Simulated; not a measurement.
# Fe(100) / 3 layers LiF / Fe(100): current against voltage, part 2 of 3

How much leaks through the barrier in Fe(100) / 3 layers LiF / Fe(100)?

unnamed code; plane-wave DFT, PBE+D3(BJ), PAW files, collinear spin; relaxation of a short slab with its lowest layers held; PAW set soft_1 (the session's first sound run).

So far. Step 2 (Relaxation of a short slab): One spacing between layers goes from 2.90 Å at the start to 2.26 Å. The largest force component on a free atom ends at 0.030 eV/Å, under the tolerance of 0.03, after 23 steps.

### 3. Under bias

Bulk layers are now laid under and over the relaxed middle, so that the leads repeat exactly. The density is solved on a 7×7 mesh with one point along the slab's normal, since vacuum closes the cell; the transmission takes a finer 18×18 mesh, because tunnelling weighs small parts of the zone. The current is taken at 300 K, and the energy step of 0.036 eV resolves that Fermi function; the density is filled with the wider smearing of 0.1 eV, which the coarser mesh needs. The outer part of each lead acts as a reservoir.

This step: plane-wave DFT, PBE, PAW files, collinear spin; density and current solved under bias between two reservoirs (Landauer), middle relaxed in a short slab, bulk layers laid on; PAW set soft_1.

System of this step: Fe(100) / 3 layers LiF / Fe(100). The cell holds 37 atoms: 31 Fe, 3 F and 3 Li. Cell: a = 2.866 Å, b = 2.866 Å, c = 63.964 Å, α = 90.0°, β = 90.0°, γ = 90.0°. It derives from LiF and Fe. Regions: left lead, 16 atoms (16 Fe); barrier, 6 atoms (3 F and 3 Li); right lead, 15 atoms (15 Fe). Vacuum lies along c.

Input file input.yaml:

```yaml
crystal:
  lattice:
    - [2.8665, 0.0, 0.0]
    - [0.0, 2.8665, 0.0]
    - [0.0, 0.0, 63.9643074964]
  atoms:
    - { symbol: Fe, position: [0.5, 0.5, 0.109436032], spin: 3.0 }
    - { symbol: Fe, position: [0.0, 0.0, 0.1318430595], spin: 3.0 }
    - { symbol: Fe, position: [0.5, 0.5, 0.1542500871], spin: 3.0 }
    - { symbol: Fe, position: [0.0, 0.0, 0.1766571146], spin: 3.0 }
    - { symbol: Fe, position: [0.5, 0.5, 0.1990641422], spin: 3.0 }
    - { symbol: Fe, position: [0.0, 0.0, 0.2214711697], spin: 3.0 }
    - { symbol: Fe, position: [0.5, 0.5, 0.2438781972], spin: 3.0 }
    - { symbol: Fe, position: [0.0, 0.0, 0.2662852248], spin: 3.0 }
    - { symbol: Fe, position: [0.5, 0.5, 0.2886922523], spin: 3.0 }
    - { symbol: Fe, position: [0.0, 0.0, 0.3110992799], spin: 3.0 }
    - { symbol: Fe, position: [0.5, 0.5, 0.3335063074], spin: 3.0 }
    - { symbol: Fe, position: [0.0, 0.0, 0.355913335], spin: 3.0 }
    - { symbol: Fe, position: [0.5, 0.5, 0.3783203625], spin: 3.0 }
    - { symbol: Fe, position: [0.0, 0.0, 0.4007273901], spin: 3.0 }
    - { symbol: Fe, position: [0.5, 0.5, 0.4241562978], spin: 3.0 }
    - { symbol: Fe, position: [0.0, 0.0, 0.4447264142], spin: 3.0 }
    - { symbol: F, position: [0.0, 0.0, 0.4807938592] }
    - { symbol: Li, position: [0.5, 0.5, 0.480153059] }
    - { symbol: F, position: [0.5, 0.5, 0.5117037721] }
    - { symbol: Li, position: [0.0, 0.0, 0.5117080274] }
    - { symbol: F, position: [0.0, 0.0, 0.5425952719] }
    - { symbol: Li, position: [0.5, 0.5, 0.5433649692] }
    - { symbol: Fe, position: [0.0, 0.0, 0.5786220826], spin: 3.0 }
    - { symbol: Fe, position: [0.5, 0.5, 0.5992726099], spin: 3.0 }
    - { symbol: Fe, position: [0.0, 0.0, 0.6216796375], spin: 3.0 }
    - { symbol: Fe, position: [0.5, 0.5, 0.644086665], spin: 3.0 }
    - { symbol: Fe, position: [0.0, 0.0, 0.6664936926], spin: 3.0 }
    - { symbol: Fe, position: [0.5, 0.5, 0.6889007201], spin: 3.0 }
    - { symbol: Fe, position: [0.0, 0.0, 0.7113077477], spin: 3.0 }
    - { symbol: Fe, position: [0.5, 0.5, 0.7337147752], spin: 3.0 }
    - { symbol: Fe, position: [0.0, 0.0, 0.7561218028], spin: 3.0 }
    - { symbol: Fe, position: [0.5, 0.5, 0.7785288303], spin: 3.0 }
    - { symbol: Fe, position: [0.0, 0.0, 0.8009358578], spin: 3.0 }
    - { symbol: Fe, position: [0.5, 0.5, 0.8233428854], spin: 3.0 }
    - { symbol: Fe, position: [0.0, 0.0, 0.8457499129], spin: 3.0 }
    - { symbol: Fe, position: [0.5, 0.5, 0.8681569405], spin: 3.0 }
    - { symbol: Fe, position: [0.0, 0.0, 0.890563968], spin: 3.0 }
magnetization:
  spin_polarized: true
kpoints:
  mp_grid: { grid: [7, 7, 1] }
hamiltonian:
  xc: pbe
  pseudopotentials: { kind: paw, paw: { folder: soft_1 } }
scf:
  occupations: { method: fermi_dirac, width: 0.1 }
  max_iter: 80
output:
  current_voltage:
    leads: [[5, 7], [30, 32]]
    bias: [0.25, 0.5, 1.0]
    kmesh: [18, 18]
    de: 0.036
    electrode_ends: [15, 22]
  write_potential: true
  write_density: true
  volumetric_format: npy
  elf: true
```

The run is started by

```sh
dft run input.yaml --threads 4 --pin off --max-ram 15360MiB --backend cpu --events-out ev --progress --plain --runs-dir out
```

Numbers of over 12 decimals in the logs are rounded to 6 here.

Output:

```text
[...]
Crystal: 37 atoms, lattice volume = 525.583 Å³
Basis set: ecut = 420 eV, 10289 PW (Γ)
Bands: 372, of which v1, the nominal top of the filled ones, is band 263 counted from 1 (262 counted from 0)
Symmetry: 8 space group operations
[...]
k-points: 10 of 49
[...]
Starting moments: Σ|m| = 93 μB on 31 of 37 sites
[...]
SCF iter   1: F=—  HF=-141939.163440 eV  |F-HF|=—  |Δ(HF+E_count)|=         —  Δρ=8.08e-2 (↑8.08e-2 ↓5.14e-2)  dr2=1.12e2  dr2_m=1.18e1  M=73.066 μB ∫|m|=74.243 μB  β_m=0.30  ethr=3.10e-3  ⟨swp⟩=6.5  Hψ=29021  notcnv=0  defer=509
[...]
SCF iter  18: F=-141938.644143 eV  HF=-141938.644143 eV  |F-HF|=9.39e-8  |Δ(HF+E_count)|=  4.07e-10  Δρ=8.39e-7 (↑2.63e-7 ↓8.39e-7)  dr2=9.54e-8  dr2_m=6.67e-10  M=73.510 μB ∫|m|=77.180 μB  ethr=1.70e-11  ⟨swp⟩=1.9  Hψ=17476  notcnv=0
SCF 1 converged in 18 iterations: F = -141938.644143 eV  dr2 = 9.54e-8
[...]
bias +0 V, iteration  1: dr2 2.78e-1 eV, mean Fermi level 12.1365 eV
bias +0 V, iteration  2: dr2 1.46e-1 eV, mean Fermi level 12.1389 eV
bias +0 V, iteration  3: dr2 4.07e-3 eV, mean Fermi level 12.1346 eV
bias +0 V, iteration  4: dr2 6.66e-4 eV, mean Fermi level 12.1392 eV
bias +0 V, iteration  5: dr2 1.03e-3 eV, mean Fermi level 12.1384 eV
bias +0 V, iteration  6: dr2 6.04e-4 eV, mean Fermi level 12.1389 eV
bias +0 V, iteration  7: dr2 5.18e-4 eV, mean Fermi level 12.1379 eV
bias +0 V, iteration  8: dr2 5.41e-5 eV, mean Fermi level 12.1394 eV
bias +0 V, iteration  9: dr2 1.48e-4 eV, mean Fermi level 12.1390 eV
bias +0 V, iteration 10: dr2 6.24e-5 eV, mean Fermi level 12.1390 eV
bias +0 V, iteration 11: dr2 1.96e-5 eV, mean Fermi level 12.1390 eV
bias +0 V, iteration 12: dr2 5.82e-6 eV, mean Fermi level 12.1391 eV
bias +0 V, iteration 13: dr2 4.17e-7 eV, mean Fermi level 12.1390 eV
bias +0 V, iteration 14: dr2 6.19e-7 eV, mean Fermi level 12.1390 eV
bias +0 V, iteration 15: dr2 1.29e-6 eV, mean Fermi level 12.1390 eV
bias +0 V, iteration 16: dr2 2.02e-7 eV, mean Fermi level 12.1390 eV
bias +0 V, iteration 17: dr2 5.73e-8 eV, mean Fermi level 12.1390 eV
bias +0.25 V, iteration  1: dr2 3.61e2 eV, mean Fermi level 12.1411 eV
bias +0.25 V, iteration  2: dr2 7.28e1 eV, mean Fermi level 12.1329 eV
bias +0.25 V, iteration  3: dr2 4.55e-1 eV, mean Fermi level 12.1347 eV
bias +0.25 V, iteration  4: dr2 5.90e-1 eV, mean Fermi level 12.1398 eV
bias +0.25 V, iteration  5: dr2 4.07e-1 eV, mean Fermi level 12.1275 eV
bias +0.25 V, iteration  6: dr2 1.69e-1 eV, mean Fermi level 12.1390 eV
bias +0.25 V, iteration  7: dr2 1.97e-1 eV, mean Fermi level 12.1306 eV
bias +0.25 V, iteration  8: dr2 1.05e-1 eV, mean Fermi level 12.1357 eV
bias +0.25 V, iteration  9: dr2 4.96e-3 eV, mean Fermi level 12.1356 eV
bias +0.25 V, iteration 10: dr2 4.33e-3 eV, mean Fermi level 12.1366 eV
bias +0.25 V, iteration 11: dr2 9.29e-4 eV, mean Fermi level 12.1361 eV
bias +0.25 V, iteration 12: dr2 1.54e-3 eV, mean Fermi level 12.1363 eV
bias +0.25 V, iteration 13: dr2 1.09e-3 eV, mean Fermi level 12.1359 eV
bias +0.25 V, iteration 14: dr2 2.43e-3 eV, mean Fermi level 12.1365 eV
bias +0.25 V, iteration 15: dr2 6.21e-4 eV, mean Fermi level 12.1362 eV
bias +0.25 V, iteration 16: dr2 9.04e-5 eV, mean Fermi level 12.1363 eV
bias +0.25 V, iteration 17: dr2 5.36e-4 eV, mean Fermi level 12.1361 eV
bias +0.25 V, iteration 18: dr2 3.24e-5 eV, mean Fermi level 12.1362 eV
bias +0.25 V, iteration 19: dr2 1.19e-5 eV, mean Fermi level 12.1362 eV
bias +0.25 V, iteration 20: dr2 1.01e-5 eV, mean Fermi level 12.1361 eV
bias +0.25 V, iteration 21: dr2 5.87e-6 eV, mean Fermi level 12.1361 eV
bias +0.25 V, iteration 22: dr2 2.06e-6 eV, mean Fermi level 12.1361 eV
bias +0.25 V, iteration 23: dr2 7.04e-7 eV, mean Fermi level 12.1361 eV
[...]
bias +0.5 V, iteration  2: dr2 7.88e-6 eV, mean Fermi level 12.1332 eV
bias +0.5 V, iteration  3: dr2 1.30e-6 eV, mean Fermi level 12.1332 eV
bias +0.5 V, iteration  4: dr2 2.00e-7 eV, mean Fermi level 12.1332 eV
bias +0.5 V, iteration  5: dr2 9.20e-7 eV, mean Fermi level 12.1332 eV
bias +0.5 V, iteration  6: dr2 5.87e-8 eV, mean Fermi level 12.1332 eV
bias +1 V, iteration  1: dr2 2.59e-5 eV, mean Fermi level 12.1274 eV
bias +1 V, iteration  2: dr2 6.19e-6 eV, mean Fermi level 12.1273 eV
bias +1 V, iteration  3: dr2 7.17e-6 eV, mean Fermi level 12.1273 eV
bias +1 V, iteration  4: dr2 3.39e-7 eV, mean Fermi level 12.1273 eV
bias +1 V, iteration  5: dr2 2.19e-7 eV, mean Fermi level 12.1272 eV
bias +1 V, iteration  6: dr2 1.13e-6 eV, mean Fermi level 12.1272 eV
bias +1 V, iteration  7: dr2 4.84e-8 eV, mean Fermi level 12.1272 eV
transmission: 451 of 4510 steps passed
transmission: 902 of 4510 steps passed
[...]
transmission: 4730 of 4730 steps passed
[...]
SCF converged after 18 iterations
Magnetization: 73.5096 μB (299.7548 up, 226.2452 down)
Absolute magnetization: 77.1838 μB (∫|ρ↑−ρ↓|, with the PAW one-centre terms)
[...]
Per-site moments (μB) at R_I (Å): [(2.983628, 1.024016), (2.415115, 1.024016), (2.413814, 1.024016), (2.291741, 1.024016), (2.298290, 1.024016), (2.274320, 1.024016), (2.280321, 1.024016), (2.269319, 1.024016), (2.275246, 1.024016), (2.273964, 1.024016), (2.277743, 1.024016), (2.294546, 1.024016), (2.299412, 1.024016), (2.490777, 1.024016), (2.363949, 0.996819), (2.847270, 0.951650), (0.024280, 0.815679), (-0.0019890 [...]
Free energy (F): -141938.644143 eV
[...]
Internal energy: -141937.563993 eV  (E = F + TS)
E sigma→0 (E₀):  -141938.104068 eV
Entropy (-TS):   -1.080150 eV (-29.193 meV/atom)
Fermi energy:    12.132850 eV
[...]
--- Band table (eV; the first three rows and the last of 20) ---
  k-point 0 ↑: bands = [... 259 lower, 10.9081, 10.9206, 11.0140, 11.0173, 11.0274, 11.0274, 11.0406, 11.0712, ... 105 higher]
  k-point 1 ↑: bands = [... 259 lower, 10.8922, 10.8927, 10.9343, 10.9577, 10.9671, 10.9899, 11.0261, 11.0781, ... 105 higher]
  k-point 2 ↑: bands = [... 259 lower, 10.9109, 10.9157, 10.9202, 10.9600, 10.9666, 10.9868, 10.9880, 11.0108, ... 105 higher]
  k-point 9 ↓: bands = [... 259 lower, 14.0654, 14.0664, 14.0697, 14.0700, 14.0803, 14.0810, 14.0848, 14.0938, ... 105 higher]
--- Current–voltage curve ---
  leads      : [5, 7] from 7.00 to 25.63 and [30, 32] from 38.33 to 56.96 Å, reservoirs outside 18.86 and 45.11
  electrodes : end at 28.45 and 37.01 Å
  density    : 396 bands, filled at a thermal energy of 1.000e-1 eV; current at 300 K
  bias (V)   current (A)   every other point   every other energy   edges, levels   drop (V)   electrons moved   misfit (meV)   iterations
        +0      0.0000e0            0.0000e0             0.0000e0        0.0000e0     +0.000            0.00e0           45.5   17
     +0.25     2.5361e-9           1.8249e-9            2.5323e-9      3.6976e-10     +0.250           1.54e-3           45.6   26
      +0.5     4.4259e-9           3.3399e-9            4.4461e-9       1.6142e-9     +0.500           3.09e-3           45.7   6
        +1     8.1327e-9           8.0640e-9            8.1644e-9       2.5196e-9     +0.999           6.17e-3           45.8   7
  At 0 V the conductance is 2.3273e-8 S, 2.8324e11 S/m².
```

Elapsed: 1.5 h, on 4 threads of Arm Neoverse V1, shared host; peak memory 7.2 GiB.

Numbers from this step:

```
free energy                               : -141938.6441 eV
energy at zero smearing                   : -141938.1041 eV
Fermi energy                              : 12.13 eV
magnetization                             : 73.51 μB
absolute magnetization                    : 77.18 μB
conductance at 0 V                        : 2.83e11 S/m²
conductance at 0 V per cell               : 3.00e-4 G₀
current at 0.25 V                         : 2.54e-9 A
voltage drop at 0.25 V                    : 0.2499 V
current at 0.5 V                          : 4.43e-9 A
voltage drop at 0.5 V                     : 0.4998 V
current at 1 V                            : 8.13e-9 A
voltage drop at 1 V                       : 0.9994 V
cell area                                 : 8.217 Å²
I/V at the lowest positive bias, per cell : 1.31e-4 G₀
```

Cell area 8.217 Å². Table of current through one cell by bias:

| bias (V) | I (nA) | current ampere up (nA) | current_ampere down (nA) |
| --- | --- | --- | --- |
| 0.000 | 0 | 0 | 0 |
| 0.250 | 2.54 | 1.10 | 1.43 |
| 0.500 | 4.43 | 2.52 | 1.90 |
| 1.000 | 8.13 | 6.44 | 1.70 |

Curves for up to five of the biases; the window between the two Fermi levels is ±V/2. The transmission per spin, zone mean, spin up by energy, zero at the mean Fermi level; read off at these points:

| energy (eV) | 0 V | 0.25 V | 0.5 V | 1 V |
| --- | --- | --- | --- | --- |
| -0.792 | - | - | - | 3.5e-4 |
| -0.720 | - | - | - | 7.5e-4 |
| -0.648 | - | - | - | 0.00124 |
| -0.540 | - | - | 2.1e-4 | 1.8e-4 |
| -0.468 | - | - | 1.7e-4 | 2.4e-4 |
| -0.396 | - | 1.5e-4 | 1.6e-4 | 1.9e-4 |
| -0.324 | - | 1.4e-4 | 1.4e-4 | 2.0e-4 |
| -0.252 | 1.3e-4 | 1.3e-4 | 1.4e-4 | 1.8e-4 |
| -0.144 | 1.2e-4 | 1.2e-4 | 1.2e-4 | 1.7e-4 |
| -0.072 | 1.1e-4 | 1.1e-4 | 1.7e-4 | 1.6e-4 |
| 0.000 | 1.1e-4 | 1.1e-4 | 1.3e-4 | 1.5e-4 |
| 0.072 | 1.1e-4 | 1.1e-4 | 1.2e-4 | 1.5e-4 |
| 0.144 | 1.4e-4 | 1.2e-4 | 1.2e-4 | 1.5e-4 |
| 0.180 | 4.9e-4 | 1.2e-4 | 1.2e-4 | 1.5e-4 |
| 0.252 | 2.5e-4 | 1.7e-4 | 1.2e-4 | 1.5e-4 |
| 0.324 | - | 2.1e-4 | 1.3e-4 | 1.6e-4 |
| 0.396 | - | 1.7e-4 | 1.8e-4 | 1.4e-4 |
| 0.468 | - | - | 1.9e-4 | 1.5e-4 |
| 0.540 | - | - | 2.0e-4 | 1.5e-4 |
| 0.648 | - | - | - | 1.4e-4 |
| 0.720 | - | - | - | 1.7e-4 |
| 0.792 | - | - | - | 1.8e-4 |

Curves for up to five of the biases; the window between the two Fermi levels is ±V/2. Table of transmission per spin, zone mean, spin down by energy, zero at the mean Fermi level; read off at these points:

| energy (eV) | 0 V | 0.25 V | 0.5 V | 1 V |
| --- | --- | --- | --- | --- |
| -0.792 | - | - | - | 1.9e-4 |
| -0.720 | - | - | - | 1.8e-4 |
| -0.648 | - | - | - | 2.3e-4 |
| -0.612 | - | - | - | 2.7e-4 |
| -0.540 | - | - | 1.8e-4 | 2.8e-5 |
| -0.468 | - | - | 2.5e-4 | 1.4e-4 |
| -0.396 | - | 2.4e-4 | 2.8e-4 | 4.7e-5 |
| -0.360 | - | 2.5e-4 | 2.7e-4 | 3.3e-5 |
| -0.288 | 2.7e-4 | 2.9e-4 | 2.3e-4 | 6.8e-5 |
| -0.216 | 3.5e-4 | 3.8e-4 | 2.6e-4 | 4.8e-5 |
| -0.144 | 4.3e-4 | 3.0e-4 | 1.2e-4 | 3.4e-5 |
| -0.108 | 5.1e-4 | 3.4e-4 | 7.0e-5 | 2.4e-5 |
| -0.072 | 6.8e-4 | 2.8e-4 | 6.1e-5 | 2.1e-5 |
| -0.036 | 3.9e-4 | 1.5e-4 | 5.9e-5 | 1.6e-5 |
| 0.000 | 4.5e-4 | 1.1e-4 | 4.6e-5 | 2.0e-5 |
| 0.036 | 4.9e-4 | 6.7e-5 | 4.6e-5 | 1.1e-5 |
| 0.108 | 3.4e-4 | 5.5e-5 | 4.2e-5 | 1.1e-5 |
| 0.144 | 4.5e-5 | 4.9e-5 | 2.4e-5 | 1.3e-5 |
| 0.216 | 3.2e-5 | 4.7e-5 | 1.6e-5 | 1.4e-5 |
| 0.288 | 2.8e-5 | 9.3e-6 | 9.3e-6 | 1.8e-5 |
| 0.360 | - | 1.1e-5 | 1.1e-4 | 2.2e-5 |
| 0.396 | - | 8.7e-6 | 1.4e-5 | 2.2e-5 |
| 0.468 | - | - | 5.7e-6 | 2.4e-5 |
| 0.540 | - | - | 7.3e-6 | 3.9e-5 |
| 0.612 | - | - | - | 1.5e-4 |
| 0.648 | - | - | - | 1.6e-5 |
| 0.720 | - | - | - | 2.3e-5 |
| 0.792 | - | - | - | 4.5e-5 |

The open channels of the leads at 0 V, zone mean by energy, zero at the Fermi level:

| energy (eV) | channels left up | channels_left down | channels right up | channels_right down |
| --- | --- | --- | --- | --- |
| -0.288 | 2.19 | 1.19 | 2.19 | 1.23 |
| -0.252 | 2.20 | 1.13 | 2.20 | 1.14 |
| -0.216 | 2.17 | 1.12 | 2.17 | 1.10 |
| -0.180 | 2.20 | 1.04 | 2.20 | 1.06 |
| -0.144 | 2.18 | 1.03 | 2.18 | 1.03 |
| -0.108 | 2.10 | 0.994 | 2.10 | 0.981 |
| -0.072 | 2.07 | 0.969 | 2.06 | 0.981 |
| -0.036 | 2.07 | 0.858 | 2.06 | 0.870 |
| 0.000 | 1.93 | 0.883 | 1.93 | 0.870 |
| 0.036 | 1.91 | 0.870 | 1.91 | 0.870 |
| 0.072 | 1.76 | 0.815 | 1.76 | 0.815 |
| 0.108 | 1.54 | 0.796 | 1.54 | 0.821 |
| 0.144 | 1.44 | 0.846 | 1.44 | 0.821 |
| 0.180 | 1.23 | 0.883 | 1.23 | 0.883 |
| 0.216 | 1.21 | 0.907 | 1.21 | 0.907 |
| 0.252 | 1.13 | 0.858 | 1.13 | 0.858 |
| 0.288 | 1.10 | 0.895 | 1.10 | 0.895 |

Table of Hartree potential energy less that at 0 V, planar mean by z:

| z (Å) | 0.25 V (eV) | 0.5 V (eV) | 1 V (eV) |
| --- | --- | --- | --- |
| 2 | 0.0449 | 0.0900 | 0.180 |
| 4 | 0.0919 | 0.184 | 0.368 |
| 6 | 0.123 | 0.246 | 0.492 |
| 8 | 0.122 | 0.244 | 0.488 |
| 10 | 0.122 | 0.244 | 0.488 |
| 12 | 0.122 | 0.244 | 0.488 |
| 14 | 0.122 | 0.244 | 0.488 |
| 16 | 0.122 | 0.244 | 0.487 |
| 18 | 0.122 | 0.243 | 0.487 |
| 20 | 0.122 | 0.244 | 0.488 |
| 22 | 0.122 | 0.244 | 0.488 |
| 24 | 0.122 | 0.244 | 0.488 |
| 26 | 0.122 | 0.244 | 0.488 |
| 28 | 0.122 | 0.245 | 0.490 |
| 30 | 0.0967 | 0.193 | 0.387 |
| 32 | 0.0243 | 0.0486 | 0.0972 |
| 34 | -0.0553 | -0.110 | -0.221 |
| 36 | -0.121 | -0.241 | -0.482 |
| 38 | -0.128 | -0.256 | -0.512 |
| 40 | -0.128 | -0.256 | -0.512 |
| 42 | -0.128 | -0.256 | -0.512 |
| 44 | -0.128 | -0.256 | -0.512 |
| 46 | -0.128 | -0.256 | -0.512 |
| 48 | -0.128 | -0.256 | -0.511 |
| 50 | -0.128 | -0.256 | -0.512 |
| 52 | -0.128 | -0.256 | -0.512 |
| 54 | -0.128 | -0.256 | -0.512 |
| 56 | -0.128 | -0.256 | -0.512 |
| 58 | -0.129 | -0.257 | -0.515 |
| 60 | -0.0971 | -0.194 | -0.387 |
| 62 | -0.0498 | -0.0998 | -0.198 |

Spin density in the ca plane at fractional y = 0.000, with atoms of Fe and F and Li within 0.2 Å of it.

Values in e/Å³, 5 rows by 16 columns, each cell a mean:
```
1.8 0.5 0.0 0.0 0.0 0.0 0.0 0.0 0.4 2.0 0.0 0.8 1.2 0.0 1.1 0.8
0.1 0.1 0.0 0.0 0.0 0.0 0.0 0.0 0.0 0.1 0.0 0.0 0.1 0.0 0.1 0.0
0.0 0.0 0.0 0.0 0.0 0.0 0.0 0.0 0.0 0.0 0.0 0.0 0.0 0.0 0.0 0.0
0.3 0.1 0.0 0.0 0.0 0.0 0.0 0.0 0.1 0.3 0.0 0.1 0.2 0.0 0.2 0.2
2.9 0.8 0.0 0.0 0.0 0.0 0.0 0.0 0.6 3.1 0.1 1.2 2.0 0.0 1.7 1.4
```
Columns run along c (16.0 Å, from fractional 0.44 to 0.69 of the cell), rows up along a (2.9 Å). Atoms in or near the plane, at fractional coordinates: Fe at (0.44, 0.00), F at (0.48, 0.00), Li at (0.51, 0.00), F at (0.54, 0.00), Fe at (0.58, 0.00), Fe at (0.62, 0.00), Fe at (0.67, 0.00).

Electrostatic potential energy in the ca plane at fractional y = 0.000, with atoms of Fe and F and Li within 0.2 Å of it. With pseudopotentials it is smooth inside the atoms' cores, unlike the true potential.

Values in eV, 5 rows by 16 columns, each cell a mean:
```
-33 -11  -3  -9  -1  -4  -5  -7  -7 -36   8 -18 -27  12 -25 -20
  3   9  13  13  12  11  13  13  10   2  13   8   5  14   6   7
 13  13  13  13  13  13  13  13  13  12  14  13  13  14  13  13
 -8   3  10   9   9   8  10   9   6 -10  12   0  -5  13  -3  -1
-39 -16  -9 -16  -5  -9 -12 -14 -11 -41   6 -23 -32  11 -30 -26
```
Columns run along c (16.0 Å, from fractional 0.44 to 0.69 of the cell; values clipped at the 3rd and 97th percentile), rows up along a (2.9 Å). Atoms in or near the plane, at fractional coordinates: Fe at (0.44, 0.00), F at (0.48, 0.00), Li at (0.51, 0.00), F at (0.54, 0.00), Fe at (0.58, 0.00), Fe at (0.62, 0.00), Fe at (0.67, 0.00).

ELF in the ca plane at fractional y = 0.000, with atoms of Fe and F and Li within 0.2 Å of it. It is the smooth field of the valence electrons, not physical close to the nuclei.

Ten even steps from '0' (0.14 × 1e-1) to '9' (9.48 × 1e-1), each cell a mean:
```
21377312214763132257521587773078127878611576
32233223322331233223210378861000015787401233
33211233332112333321110134420000001343101112
33332333333223333433221000000000000000002233
33322233332223333332211012100000000121001222
32122123321221233222110257640000003676201122
31255313313552232245410488872034016888511354
21488412215983122279621585783199227757612597
```
Columns run along c (16.0 Å, from fractional 0.34 to 0.59 of the cell), rows up along a (2.9 Å). Atoms in or near the plane, at fractional coordinates: Fe at (0.36, 0.00), Fe at (0.40, 0.00), Fe at (0.44, 0.00), F at (0.48, 0.00), Li at (0.51, 0.00), F at (0.54, 0.00), Fe at (0.58, 0.00).

The biased cycles converged, and the potential of a lead differs from one period to the next by at most 46 meV, within some hundredths of an eV as wanted.

By hand: at 1 V the transmission averages 1.0e-4 per spin between −V/2 and V/2, so I ≈ G0 T V = 7.748×10⁻⁵ S × 1.0e-4 × 1 V = 7.9e-9 A, against 8.1e-9 A from the program's sum.

### 4. Differences of the sweep

This step: plane-wave DFT, PBE, PAW files, collinear spin; density and current solved under bias between two reservoirs (Landauer), differences of the sweep; PAW set soft_1.

dI/dV by differences against bias:

| bias (V) | dI/dV by differences (G0 a cell) |
| --- | --- |
| 0.125 | 1.3e-4 |
| 0.375 | 9.8e-5 |
| 0.750 | 9.6e-5 |

[end of part 2 of 3]

[Logs are printed without paths, hosts, clocks, repeated set-up lines and the standing remarks that a program may print on its own settings, such as how far it seeks lower states.]

[Hosts, paths, dates, database ids (printed as entryN), source tags and the programs' standing remarks are cut or masked in the printed files.]
